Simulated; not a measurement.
# Lattice dynamics of (SiC)1(AlN)2 [001] superlattice, started as zinc blende

How does (SiC)1(AlN)2 [001] superlattice, started as zinc blende vibrate, and is this structure a minimum?

Method: DFT LDA, scalar-relativistic, plane waves, PAW.

The structure was built from a prototype and need not be the compound's stable phase.

## 1. Starting point

The structure is orthorhombic, space group Imm2 (No. 44). The conventional cell has a = 3.092 Å, b = 3.092 Å, c = 13.120 Å, α = 90.00°, β = 90.00°, γ = 90.00°. Al has 2 C at 1.89 Å and 2 N at 1.89 Å nearest. Al has 4 N at 1.89 Å nearest. Nearest to C lie 2 Al at 1.89 Å and 2 Si at 1.89 Å. Nearest to N lie 4 Al at 1.89 Å. Nearest to N lie 2 Al at 1.89 Å and 2 Si at 1.89 Å. Si has 2 C at 1.89 Å and 2 N at 1.89 Å nearest. Farther neighbours and most contacts between anions are not listed.

As a file:

```
Al C N Si
1.0
     2.18667    2.18667    0.00000
    -2.18667    2.18667    0.00000
     2.18667    0.00000    6.56000
Al C N Si
2 1 2 1
Direct
  0.33333 0.66667 0.33333
  0.66667 0.33333 0.66667
  0.41667 0.08333 0.16667
  0.75000 0.75000 0.50000
  0.08333 0.41667 0.83333
  0.00000 0.00000 0.00000
```

## 2. Coarse relaxation

A rough relaxation comes first, because large forces or stress need no tight tolerances yet.

Input file input.yaml:

```yaml
crystal:
  lattice:
    - [2.18667, 2.18667, 0.0]
    - [-2.18667, 2.18667, 0.0]
    - [2.18667, 0.0, 6.56]
  atoms:
    - { symbol: Al, position: [0.333333, 0.666667, 0.333333] }
    - { symbol: Al, position: [0.666667, 0.333333, 0.666667] }
    - { symbol: C, position: [0.416667, 0.083333, 0.166667] }
    - { symbol: "N", position: [0.75, 0.75, 0.5] }
    - { symbol: "N", position: [0.083333, 0.416667, 0.833333] }
    - { symbol: Si, position: [0.0, 0.0, 0.0] }
kpoints:
  mp_grid: { grid: [6, 6, 6] }
hamiltonian:
  xc: lda
scf:
  occupations: { method: gaussian, width: 0.1 }
output:
  forces: true
  stress: true
  eigenvalues: true
relax:
  adjacent_minimum: "off"
  f_tol: 0.05
  max_steps: 80
  cell: { stress_tol: 0.5 }
```

The run is started by

```sh
dft run input.yaml --threads 8 --pin off --max-ram 14336MiB --backend cpu --events-out ev --progress --plain --runs-dir out
```

Numbers of over 12 decimals in the logs are rounded to 6 here.

Log:

```text
[...]
- [2.172794, 2.172794, 0]
    - [-2.173018, 2.173018, 0]
    - [2.172906, -0.000111954, 6.508580]
  atoms:
    - { symbol: Al, position: [0.333545, 0.666455, 0.332909] }
    - { symbol: Al, position: [0.666402, 0.333598, 0.667196] }
    - { symbol: C, position: [0.425177, 0.074823, 0.149646] }
    - { symbol: N, position: [0.745981, 0.754019, 0.508039] }
    - { symbol: N, position: [0.080353, 0.419647, 0.839293] }
    - { symbol: Si, position: [-0.00145839, 0.00145839, 0.00291678] }
[key lines of the parts left out:]
SCF converged after 6 iterations
Free energy (F): -2631.099525 eV
Fermi energy:    9.718430 eV
P = ⅓ Tr σ = -0.2010 GPa (-2.010 kbar)
```

The job ended after 2.4 s (8 threads of Intel Xeon 6975P-C (Granite Rapids), shared host; peak memory 0.56 GiB; 15 s of CPU time).

Relaxation path:

| step | energy less that of the first step (eV) | largest force component (eV/Å) | pressure (GPa) | volume (Å³) |
| --- | --- | --- | --- | --- |
| 1 | 0.0000 | 3.3157 | -4.08 | 62.73 |
| 2 | -0.2172 | 1.5514 | -2.41 | 62.10 |
| 3 | -0.2797 | 0.1455 | 0.60 | 61.29 |
| 4 | -0.2803 | 0.0124 | -0.08 | 61.46 |
| 5* | -0.2763 | 0.0127 | -0.20 | 61.46 |

Relaxation steps marked * repeat the geometry before them on a plane-wave basis chosen anew for their cell, so energy and pressure can jump there.

The run keeps the 4 symmetry operations that it works with, so distortions that break them were not tested.

| conventional cell, symmetrised | before | after | change |
| --- | --- | --- | --- |
| a (Å) | 3.092 | 3.073 | -0.6 % |
| b (Å) | 3.092 | 3.073 | -0.6 % |
| c (Å) | 13.120 | 13.017 | -0.8 % |
| volume (Å³/atom) | 10.46 | 10.24 | -2.0 % |

The atoms that moved most (Å, as changes of fractional coordinates times the final cell):

| atom | dx | dy | dz | length |
| --- | --- | --- | --- | --- |
| C3 | 0.000 | 0.000 | -0.111 | 0.111 |
| N4 | 0.000 | 0.000 | 0.052 | 0.052 |
| N5 | 0.000 | 0.000 | 0.039 | 0.039 |
| Si6 | 0.000 | 0.000 | 0.019 | 0.019 |

The relaxed structure:

```xyz
6
Lattice="2.1728 2.1728 0.0000 -2.1730 2.1730 0.0000 2.1729 -0.0001 6.5086" Properties=species:S:1:pos:R:3 pbc="T T T"
Al   -0.0001    2.1729    2.1668
Al    2.1728    2.1728    4.3425
C     1.0864    1.0864    0.9740
N     1.0863    3.2593    3.3066
N     1.0864    1.0864    5.4626
Si    0.0000    0.0000    0.0190
```

A gap read on the k-mesh alone can miss the band edges.

Numbers from this step:

```
pressure           : -0.2010 GPa
gap on the k-mesh  : 0.8145 eV
volume per atom    : 10.24 Å³
direct gap on mesh : 1.510 eV
```

In this step the volume went from 10.46 to 10.24 Å³/atom.

## 3. Bringing the structure to rest

Harmonic phonons are second derivatives at a point where the forces vanish, and they are wanted at zero stress, so atoms and cell are relaxed first.

Input file input.yaml:

```yaml
crystal:
  lattice:
    - [2.1727939977, 2.1727939977, 0.0]
    - [-2.1730179058, 2.1730179058, 0.0]
    - [2.1729059518, -0.000111954, 6.5085802245]
  atoms:
    - { symbol: Al, position: [0.3335452708, 0.6664547292, 0.3329094583] }
    - { symbol: Al, position: [0.666401904, 0.333598096, 0.6671961919] }
    - { symbol: C, position: [0.4251771246, 0.0748228754, 0.1496457509] }
    - { symbol: "N", position: [0.7459807219, 0.7540192781, 0.5080385562] }
    - { symbol: "N", position: [0.0803533702, 0.4196466298, 0.8392932597] }
    - { symbol: Si, position: [-0.0014583915, 0.0014583915, 0.002916783] }
kpoints:
  mp_grid: { grid: [8, 8, 8] }
hamiltonian:
  xc: lda
scf:
  occupations: { method: gaussian, width: 0.02 }
output:
  forces: true
  stress: true
  eigenvalues: true
  write_density: true
  write_potential: true
  elf: true
  volumetric_format: npy
relax:
  adjacent_minimum: "off"
  f_tol: 0.005
  max_steps: 80
  cell: { stress_tol: 0.05 }
```

Log:

```text
[...]
Crystal: 6 atoms, lattice volume = 61.461 Å³
Basis set: ecut = 420 eV, 1209 PW (Γ)
Bands: 18, of which v1, the nominal top of the filled ones, is band 12 counted from 1 (11 counted from 0)
Symmetry: 4 space group operations
[...]
k-points: 95 of 512 (time reversal used)
[...]
SCF iter   1: F=—  HF=-2631.118681 eV  |F-HF|=—  |Δ(HF+E_count)|=         —  Δρ=8.42e-3  dr2=5.23e-2  ethr=1.77e-3  ⟨swp⟩=6.5  Hψ=10508  notcnv=0  defer=1
[...]
SCF iter   6: F=-2631.103481 eV  HF=-2631.103481 eV  |F-HF|=1.06e-8  |Δ(HF+E_count)|=   1.16e-7  Δρ=1.05e-5  dr2=4.21e-8  ethr=4.17e-10  ⟨swp⟩=12.9  Hψ=12798  notcnv=0
SCF 1 converged in 6 iterations: F = -2631.103481 eV  dr2 = 4.21e-8
[...]
relax step   1: F+E_penalty+E_count = -2631.10348124 eV  Δ(F+E_penalty+E_count) = +0.000e0 eV  max|allowed force component| = 1.012e-2 eV/Å  Δτ_max = 0.0000 Å  P = -0.208 GPa  Ω = 61.461 Å³  (6 SCF iters, dr2 threshold 1.00e-7 eV, accepted)
Crystal: 6 atoms, lattice volume = 61.432 Å³
[...]
SCF iter   6: F=-2631.103640 eV  HF=-2631.103640 eV  |F-HF|=4.09e-12  |Δ(HF+E_count)|=  9.55e-12  Δρ=1.60e-7  dr2=9.12e-12  ethr=1.05e-12  ⟨swp⟩=4.1  Hψ=8026  notcnv=0
SCF 2 converged in 6 iterations: F = -2631.103640 eV  dr2 = 9.12e-12
relax step   2: F+E_penalty+E_count = -2631.10363960 eV  Δ(F+E_penalty+E_count) = -1.584e-4 eV  max|allowed force component| = 3.840e-3 eV/Å  Δτ_max = 0.0005 Å  P = -0.100 GPa  Ω = 61.432 Å³  energy of the carried Pulay correction = +1.030e-4 eV  (6 SCF iters, dr2 threshold 3.39e-7 eV, accepted)
Crystal: 6 atoms, lattice volume = 61.408 Å³
[...]
SCF iter   6: F=-2631.103732 eV  HF=-2631.103732 eV  |F-HF|=2.27e-12  |Δ(HF+E_count)|=  5.91e-12  Δρ=7.35e-8  dr2=2.83e-12  ethr=1.00e-12  ⟨swp⟩=4.3  Hψ=7195  notcnv=0
SCF 3 converged in 6 iterations: F = -2631.103732 eV  dr2 = 2.83e-12
relax step   3: F+E_penalty+E_count = -2631.10373199 eV  Δ(F+E_penalty+E_count) = -9.238e-5 eV  max|allowed force component| = 1.754e-3 eV/Å  Δτ_max = 0.0001 Å  P = -0.016 GPa  Ω = 61.408 Å³  energy of the carried Pulay correction = +1.862e-4 eV  (6 SCF iters, accepted)
[...]
SCF iter   1: F=—  HF=-2631.103550 eV  |F-HF|=—  |Δ(HF+E_count)|=         —  Δρ=7.13e-6  dr2=4.82e-9  ethr=3.67e-7  ⟨swp⟩=3.1  Hψ=15226  notcnv=0
eigensolver tolerance schedule: the retry pair's looser diagonalisation over-reported the residual by 18245.30 of it (diagonalisation noise at an unbounded share of the residual, at the tolerance the schedule requests for it); recorded, not acted on — ethr = c·dr2/N_el stays at c = 1.0e-1
[...]
SCF iter   2: F=—  HF=-2631.103549 eV  |F-HF|=—  |Δ(HF+E_count)|=   6.37e-7  Δρ=3.37e-6  dr2=1.21e-9  ethr=2.01e-11  ⟨swp⟩=2.5  Hψ=3133  notcnv=0
[...]
SCF iter   8: F=-2631.103549 eV  HF=-2631.103549 eV  |F-HF|=9.09e-13  |Δ(HF+E_count)|=    0.00e0  Δρ=6.65e-10  dr2=3.90e-16  ethr=1.00e-12  ⟨swp⟩=2.3  Hψ=4792  notcnv=0
SCF 4 converged in 8 iterations: F = -2631.103549 eV  dr2 = 3.90e-16
relax step   4: F+E_penalty+E_count = -2631.10354939 eV  Δ(F+E_penalty+E_count) = +1.826e-4 eV  max|allowed force component| = 1.782e-3 eV/Å  Δτ_max = 0.0000 Å  P = -0.021 GPa  Ω = 61.408 Å³  stress off target by 2.46e-2 GPa  SCF on the basis re-selected at this cell (its energy is not comparable with the rows above)  (8 SCF iters)
[...]
SCF converged after 8 iterations
Free energy (F): -2631.103549 eV
[...]
Internal energy: -2631.103549 eV  (E = F + TS)
E sigma→0 (E₀):  -2631.103549 eV
Fermi energy:    9.715064 eV
[...]
--- Forces (eV/Å), atoms counted from 1 ---
  atom   1  Al     0.00000000     0.00000000     0.00085578
  atom   2  Al    -0.00000000    -0.00000000    -0.00006926
  atom   3  C     -0.00000000    -0.00000000    -0.00178202
  atom   4  N     -0.00000000    -0.00000000    -0.00016334
  atom   5  N      0.00000000     0.00000000     0.00027343
  atom   6  Si     0.00000000     0.00000000     0.00088799
  max |Σ_I F_I| component: 2.58e-6 eV/Å
--- Stress (GPa, compression-positive) ---
       -0.020007       0.004588      -0.000000
        0.004588      -0.020007      -0.000000
       -0.000000      -0.000000      -0.023099
  P = ⅓ Tr σ = -0.0210 GPa (-0.210 kbar)
--- Band table (eV; the first three rows and the last of 95) ---
  k-point 0: bands = [... 8 lower, 6.2082, 7.6878, 7.7101, 8.7501, 10.9740, 11.8734, 13.1727, 14.6007, ... 2 higher]
  k-point 1: bands = [... 8 lower, 6.2568, 7.5205, 7.6740, 8.7296, 10.7602, 12.1421, 13.3625, 14.5855, ... 2 higher]
  k-point 2: bands = [... 8 lower, 6.3801, 7.0893, 7.5777, 8.6796, 10.4349, 12.6261, 13.7523, 14.6302, ... 2 higher]
  k-point 94: bands = [... 8 lower, 4.6563, 4.9088, 5.8590, 6.0192, 10.7562, 11.2125, 13.5244, 14.6644, ... 2 higher]
--- Relaxed structure (3 steps of the walk, 3 accepted, 1 SCFs on fresh bases) ---
[...]
cell:  # Å, volume = 61.4084 Å³
    - [2.171239, 2.171239, -1.6679827068896627e-11]
    - [-2.173146, 2.173146, 0]
    - [2.172192, -0.00095371, 6.507305]
  atoms:
    - { symbol: Al, position: [0.333590, 0.666410, 0.332819] }
    - { symbol: Al, position: [0.666408, 0.333592, 0.667183] }
    - { symbol: C, position: [0.425168, 0.074832, 0.149665] }
    - { symbol: N, position: [0.745956, 0.754044, 0.508088] }
    - { symbol: N, position: [0.080306, 0.419694, 0.839388] }
    - { symbol: Si, position: [-0.0014281, 0.0014281, 0.0028562] }
```

The job ended after 3.4 s (8 threads; peak memory 0.61 GiB).

Little changed from the start: no atom moved by 0.005 Å and no cell edge by 0.1 %.

Numbers from this step:

```yaml
pressure: -0.02104 GPa
gap_on_the_k_mesh: 0.8210 eV
volume_per_atom: 10.23 Å³
direct_gap_on_mesh: 1.518 eV
```

ELF in the ac plane of the conventional cell at fractional y = 0.000, with atoms of Al and C and N and Si within 0.2 Å of it. It is the smooth field of the valence electrons, not physical close to the nuclei.

Ten even steps from '_' (0.03) to '@' (0.88), each cell a mean:
```
%%%%##++--..______..==**##%%
::++%%%%##++::..::**%%%%##==
**##@@@@@@**::..--##@@@@@@##
%%%%%%##==________..++##%%%%
::::::..______________..::::
______................______
..________________________..
++++--::____________..::==++
@@%%##**==..______::==**%%%%
==++######++--::--**####**==
::==%%@@@@##==--++%%@@@@##==
%%%%@@@@%%==::----**%%@@@@%%
==++++==--........::--++++==
____....::::::::::::......__
____________________________
++++--::____________..::==++
%%%%%%**==::______--++##%%%%
::==%%%%##++::..--**%%%%##==
**##@@@@%%++::..--##@@@@%%##
######**--________..++######
::::....______________..::::
______..::::::::::::....____
________............________
--::..________________..::--
```
Columns run along a (3.1 Å), rows up along c (13.0 Å), edges of the conventional cell, whose origin can differ from the input's. Atoms in or near the plane, at fractional coordinates: Al at (0.50, 0.17), Al at (0.50, 0.83), C at (0.00, 0.57), N at (0.00, 0.25), N at (0.00, 0.92), Si at (0.50, 0.50).

Electrostatic potential energy in the ac plane of the conventional cell at fractional y = 0.000, with atoms of Al and C and N and Si within 0.2 Å of it. With pseudopotentials it is smooth inside the atoms' cores, unlike the true potential.

Ten even steps from '0' (-51 eV) to '9' (13 eV), each cell a mean:
```
67899999999987
00479999999620
23577777778752
88876788876788
99876677766899
99998877788999
99999999999999
99999999999999
88999999999998
12589999999741
01477654567631
78874100025788
99875210136899
99998777788999
99999999999999
99999999999999
67899999999987
00479999999620
23688777778753
99876788876789
99876778767899
99998877888999
99999999999999
99999999999999
```
Columns run along a (3.1 Å; values clipped at the 3rd and 97th percentile), rows up along c (13.0 Å), edges of the conventional cell, whose origin can differ from the input's. Atoms in or near the plane, at fractional coordinates: Al at (0.50, 0.17), Al at (0.50, 0.83), C at (0.00, 0.57), N at (0.00, 0.25), N at (0.00, 0.92), Si at (0.50, 0.50).

Valence density in the ac plane of the conventional cell at fractional y = 0.000, with atoms of Al and C and N and Si within 0.2 Å of it. It is the smooth field of the valence electrons, not physical close to the nuclei.

Ten even steps from '0' (0.1 e/Å³) to '9' (3.5 e/Å³), each cell a mean:
```
33110000000123
99621000001379
87421000001357
11100000000111
00000000000000
00000000000000
00000000000000
00000000000000
11100000000011
44321000001234
44432100112344
22211000011222
00000000000000
00000000000000
00000000000000
00000000000000
33210000000123
99631000001379
76421000001357
11100000000011
00000000000000
00000000000000
00000000000000
00000000000000
```
Columns run along a (3.1 Å), rows up along c (13.0 Å), edges of the conventional cell, whose origin can differ from the input's. Atoms in or near the plane, at fractional coordinates: Al at (0.50, 0.17), Al at (0.50, 0.83), C at (0.00, 0.57), N at (0.00, 0.25), N at (0.00, 0.92), Si at (0.50, 0.50).

In this step the volume went from 10.24 to 10.23 Å³/atom.

## 4. Relaxing to small forces for the phonons

Phonons need a cell at rest on their own settings, so the relaxation is repeated with tight tolerances on forces and stress, using the mesh and the filling of the phonon run that follows.

Input file input.yaml:

```yaml
crystal:
  lattice:
    - [2.1712385772, 2.1712385772, 0.0]
    - [-2.1731459969, 2.1731459969, 0.0]
    - [2.1721922871, -0.0009537098, 6.5073051607]
  atoms:
    - { symbol: Al, position: [0.3335903174, 0.6664096826, 0.3328193652] }
    - { symbol: Al, position: [0.6664083024, 0.3335916976, 0.6671833951] }
    - { symbol: C, position: [0.4251677049, 0.0748322951, 0.1496645902] }
    - { symbol: "N", position: [0.7459559359, 0.7540440641, 0.5080881282] }
    - { symbol: "N", position: [0.0803058383, 0.4196941617, 0.8393883234] }
    - { symbol: Si, position: [-0.0014280989, 0.0014280989, 0.0028561979] }
kpoints:
  mp_grid: { grid: [8, 8, 8] }
hamiltonian:
  xc: lda
scf:
  occupations: { method: fixed }
output:
  forces: true
  stress: true
  eigenvalues: true
relax:
  adjacent_minimum: "off"
  f_tol: 0.001
  max_steps: 60
  cell: { stress_tol: 0.01 }
```

Log:

```text
[...]
Crystal: 6 atoms, lattice volume = 61.408 Å³
Basis set: ecut = 420 eV, 1209 PW (Γ)
Bands: 18, of which v1, the nominal top of the filled ones, is band 12 counted from 1 (11 counted from 0)
Symmetry: 4 space group operations
[...]
k-points: 95 of 512 (time reversal used)
[...]
- [2.171184, 2.171184, -1.6682616950897518e-11]
    - [-2.173043, 2.173043, 0]
    - [2.172114, -0.000929556, 6.507130]
  atoms:
    - { symbol: Al, position: [0.333589, 0.666411, 0.332823] }
    - { symbol: Al, position: [0.666406, 0.333594, 0.667187] }
    - { symbol: C, position: [0.425172, 0.074828, 0.149656] }
    - { symbol: N, position: [0.745957, 0.754043, 0.508086] }
    - { symbol: N, position: [0.080305, 0.419695, 0.839390] }
    - { symbol: Si, position: [-0.00142934, 0.00142934, 0.00285869] }
[key lines of the parts left out:]
SCF converged after 6 iterations
Free energy (F): -2631.103543 eV
Fermi energy:    9.305680 eV
P = ⅓ Tr σ = 0.0005 GPa (0.005 kbar)
```

Elapsed: 3.3 s, on 8 threads; peak memory 0.6 GiB.

Little changed from the start: no atom moved by 0.005 Å and no cell edge by 0.1 %.

Numbers from this step:

```
pressure          : 4.54e-4 GPa
gap on the k-mesh : 0.8207 eV
```

The largest force component left is 0.046 meV/Å and the pressure is 0.000 GPa, within the tolerances set. The cell now holds 10.23 Å³/atom.

[end of part 1 of 2]

[Logs are printed without paths, hosts, clocks, repeated set-up lines and the standing remarks that a program may print on its own settings, such as how far it seeks lower states.]

[Hosts, paths, dates, database ids (printed as entryN), source tags and the programs' standing remarks are cut or masked in the printed files.]
